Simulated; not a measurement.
# Simulated STM of Cu(110)-(1x2)-As, longbridge site, part 2 of 2

What would an STM show on Cu(110)-(1x2)-As, longbridge site at several biases?

Plane-wave DFT, PBE-D3(BJ), built-in PAW (the session's first sound run).

So far, work function, upper face (eV): step 2 (relaxing the slab) 4.49.

## Step 3: Band densities for the images (continued)

Band density in the ca plane at fractional y = 0.000, with atoms of Cu and As within 0.2 Å of it.

Ten steps, logarithmic in the rise over the least value, from '0' (0.0 Å⁻³) to '9' (1.1 Å⁻³), each cell a mean:
```
22234687422368743247984322222222222222222222
22233444322334333345654322222222222222222222
22223333222233333333333222222222222222222222
22222232222223333333332222222222222222222222
22222222222222333333332222222222222222222222
22222232222223333333332222222222222222222222
22223333222233333333433222222222222222222222
22233444322334333346754322222222222222222222
22234687422368743247984322222222222222222222
22234698422479853236874332222222222222222222
22234565322357633223443333322222222222222222
22223333222233332222334444332222222222222222
22222332222222233222344445432222222222222222
22222222222222333323344204542222222222222222
22222222222222333323344204542222222222222222
22222332222222233222344445432222222222222222
22223333222233332222334444332222222222222222
22234565322356633223443333322222222222222222
22234698422479853236874332222222222222222222
```
Columns run along c (16.0 Å, from fractional 0.26 to 0.93 of the cell), rows up along a (7.2 Å). Atoms in or near the plane, at fractional coordinates: Cu at (0.36, 0.00), Cu at (0.36, 0.50), Cu at (0.46, 0.01), Cu at (0.46, 0.49), Cu at (0.57, 0.97), Cu at (0.57, 0.53), As at (0.62, 0.25).

By hand: a state at energy E under a flat barrier decays with κ = 0.512 √(barrier in eV) Å⁻¹. For the window at +0.05 V the mean barrier is 4.52 − (+0.03) = 4.50 eV, so κ = 1.09 Å⁻¹ for states at the zone centre; the fit gives 1.28 Å⁻¹. It is larger, as for states with momentum along the surface, which decay faster.

Over the biases and setpoints the corrugation runs from 0.72 to 1.4 Å.

## Step 4: Another functional: hamiltonian.xc = "r2scan"

This step: plane-wave DFT, r2SCAN, built-in PAW; Tersoff-Hamann images, but for the change named below.

The geometry is kept and the functional is r2SCAN; other changes against the main runs: but for the change named below files, cutoff 420 → 500 and no dispersion term, which doesn't act on the electrons.

input.yaml

```yaml
crystal:
  lattice:
    - [7.22, 0.0, 0.0]
    - [0.0, 2.5526554801, 0.0]
    - [0.0, 0.0, 23.9202707393]
  atoms:
    - { symbol: Cu, position: [0.0, 0.0, 0.3553471486] }
    - { symbol: Cu, position: [0.5, 0.0, 0.3553471486] }
    - { symbol: Cu, position: [0.25, 0.5, 0.4087047277] }
    - { symbol: Cu, position: [0.75, 0.5, 0.4087047277] }
    - { symbol: Cu, position: [0.0050535542, 0.0, 0.4608197556] }
    - { symbol: Cu, position: [0.4949464458, 0.0, 0.4608197556] }
    - { symbol: Cu, position: [0.25, 0.5, 0.5180986156] }
    - { symbol: Cu, position: [0.75, 0.5, 0.5107171664] }
    - { symbol: Cu, position: [-0.0262561487, 0.0, 0.5659512512] }
    - { symbol: Cu, position: [0.5262561487, 0.0, 0.5659512512] }
    - { symbol: As, position: [0.25, 0.0, 0.61964885] }
kpoints:
  mp_grid: { grid: [8, 24, 1] }
hamiltonian:
  xc: r2scan
scf:
  occupations: { method: fermi_dirac, width: 0.05 }
  convergence: { dr2_threshold: 1.0e-09 }
  n_extra_bands: 23
efield:
  axis: 3
  dipole_correction: true
  ramp_position: 0.97
  ramp_width: 0.06
output:
  band_densities: [{ e_range: [-0.4, 0] }, { e_range: [0, 0.4] }]
  write_potential: true
  write_density: true
  volumetric_format: npy
```

The run is started by

```bash
> dft run input.yaml --threads 4 --pin off --max-ram 12288MiB --backend cpu --events-out ev --progress --plain --runs-dir out
```

Wall time 9 min (4 threads of Arm Neoverse V1, shared host); peak memory 5.4 GiB; 36 min of CPU time.

Numbers from this step:

```yaml
energy_at_zero_smearing: -71173.3608 eV
work_function_upper_face: 4.656 eV
work_function_lower_face: 4.272 eV
dipole_along_the_normal: -0.03911 e·Å
decay_constant_at_minus_0p4_v: 1.348 Å⁻¹
decay_constant_at_plus_0p4_v: 1.252 Å⁻¹
step_between_the_vacuum_levels: 0.3840 eV
```

The work function comes to 4.66 eV, +0.13 eV from the first level.

## Step 5: Another functional: hamiltonian.xc = "lda"

This step: plane-wave DFT, LDA, built-in PAW; Tersoff-Hamann images, but for the change named below.

The geometry is kept and the functional is LDA; other changes against the main runs: but for the change named below files and no dispersion term, which doesn't act on the electrons.

Changes to input.yaml since step 4:

```diff
@@ -20,3 +20,3 @@
 hamiltonian:
-  xc: r2scan
+  xc: lda
 scf:
```

Wall time 3.6 min (4 threads); peak memory 3.8 GiB; 14 min of CPU time.

Numbers from this step:

```yaml
energy_at_zero_smearing: -70326.4911 eV
work_function_upper_face: 4.811 eV
work_function_lower_face: 4.644 eV
dipole_along_the_normal: -0.01696 e·Å
decay_constant_at_minus_0p4_v: 1.328 Å⁻¹
decay_constant_at_plus_0p4_v: 1.251 Å⁻¹
step_between_the_vacuum_levels: 0.1665 eV
```

The work function comes to 4.81 eV, +0.29 eV from the first level.

## Step 6: The same run with other settings

This step: plane-wave DFT, PBE-D3(BJ), built-in PAW; Tersoff-Hamann images.

A run with a changed input: it repeats the earlier run that gave the images with kpoints.mp_grid.grid from [8, 24, 1] to [2, 6, 1]; its output block differs too.

Changes to input.yaml since step 5:

```diff
@@ -18,5 +18,6 @@
 kpoints:
-  mp_grid: { grid: [8, 24, 1] }
+  mp_grid: { grid: [2, 6, 1] }
 hamiltonian:
-  xc: lda
+  xc: pbe
+  dispersion: d3bj
 scf:
```

Run time: 23 s. Hardware: 4 threads; peak memory 1.5 GiB.

```csv
quantity,this run,earlier run,difference
"work function, upper face (eV)",4.582,4.525,0.057
"work function, lower face (eV)",4.321,4.288,0.033
dipole along the normal (e·Å),-0.02652,-0.02408,-0.0024
decay constant at -0.4 V (Å⁻¹),1.355,1.292,0.064
decay constant at +0.4 V (Å⁻¹),1.308,1.206,0.10
```

What moves beyond 0.01 in its unit (for the dipole 0.5 % and 5e-5 e·Å): dipole along the normal (-0.00244 e·Å), decay constant at +0.4 V (+0.102 Å⁻¹), decay constant at -0.4 V (+0.0636 Å⁻¹), work function, upper face (+0.0571 eV) and work function, lower face (+0.0332 eV).

The change shows in the results, which are not taken further.

## Step 7: A changed input

Another changed input: it repeats the earlier run that gave the images with efield.ramp_width from 0.06 to 0.04, efield.dipole_correction from true to false and efield.amplitude to 0.1; its output block differs too.

Changes to input.yaml since step 6:

```diff
@@ -18,3 +18,3 @@
 kpoints:
-  mp_grid: { grid: [2, 6, 1] }
+  mp_grid: { grid: [8, 24, 1] }
 hamiltonian:
@@ -28,5 +28,6 @@
   axis: 3
-  dipole_correction: true
+  dipole_correction: false
   ramp_position: 0.97
-  ramp_width: 0.06
+  ramp_width: 0.04
+  amplitude: 0.1
 output:
```

The job ended after 3.5 min (4 threads; peak memory 3.8 GiB; 14 min of CPU time).

```csv
quantity,this run,earlier run,difference
dipole along the normal (e·Å),0.1001,-0.02408,0.12
decay constant at -0.4 V (Å⁻¹),1.347,1.292,0.055
decay constant at +0.4 V (Å⁻¹),1.267,1.206,0.061
```

The applied field differs between the two, so the dipoles differ in any case.

With the dipole correction off, the periodic images add a field of their own to the typed one.

Besides the dipole, what moves beyond 0.01 in its unit (for the dipole 0.5 % and 5e-5 e·Å): decay constant at +0.4 V (+0.061 Å⁻¹) and decay constant at -0.4 V (+0.0551 Å⁻¹).

These numbers are not those of the isolated slab.

## Step 8: What came out

| Item | Value |
| --- | --- |
| work function | 4.52 eV |
| filled states, sample bias -0.05 V, setpoint the mean density at 4 Å | corrugation 0.81 Å, highest over As |
| filled states, sample bias -0.4 V, setpoint the mean density at 4 Å | corrugation 1.1 Å, highest over As |
| filled states, sample bias -1.2 V, setpoint the mean density at 4 Å | corrugation 1.1 Å, highest over As |
| empty states, sample bias +0.05 V, setpoint the mean density at 2.5 Å | corrugation 1.4 Å, highest over As |
| empty states, sample bias +0.05 V, setpoint the mean density at 4 Å | corrugation 0.72 Å, highest over As |
| empty states, sample bias +0.4 V, setpoint the mean density at 4 Å | corrugation 0.97 Å, highest over As |
| empty states, sample bias +1.2 V, setpoint the mean density at 2.5 Å | corrugation 1.3 Å, highest over As |
| empty states, sample bias +1.2 V, setpoint the mean density at 4 Å | corrugation 1.0 Å, highest over As |

**Reading.** The bright spots lie over As in the filled states and over As in the empty states, with corrugations from 0.72 to 1.4 Å. Between 3 and 5 Å the density falls as exp(−2κz) with κ from 1.14 to 1.30 Å⁻¹, so the current drops by a factor of 9.9 to 14 per ångström. Windows of 0.1 eV or less hold few states of the mesh, so their images are sensitive to sampling. The Tersoff-Hamann model takes an s-wave tip and leaves out forces between tip and sample. Images nearer than 3 Å are at the edge of what it can describe. The in-plane cell was held at the value typed in, not relaxed. Spin-orbit coupling is left out.

[Logs are printed without paths, hosts, clocks, repeated set-up lines and the standing remarks that a program may print on its own settings, such as how far it seeks lower states.]

[Hosts, paths, dates, database ids (printed as entryN), source tags and the programs' standing remarks are cut or masked in the printed files.]
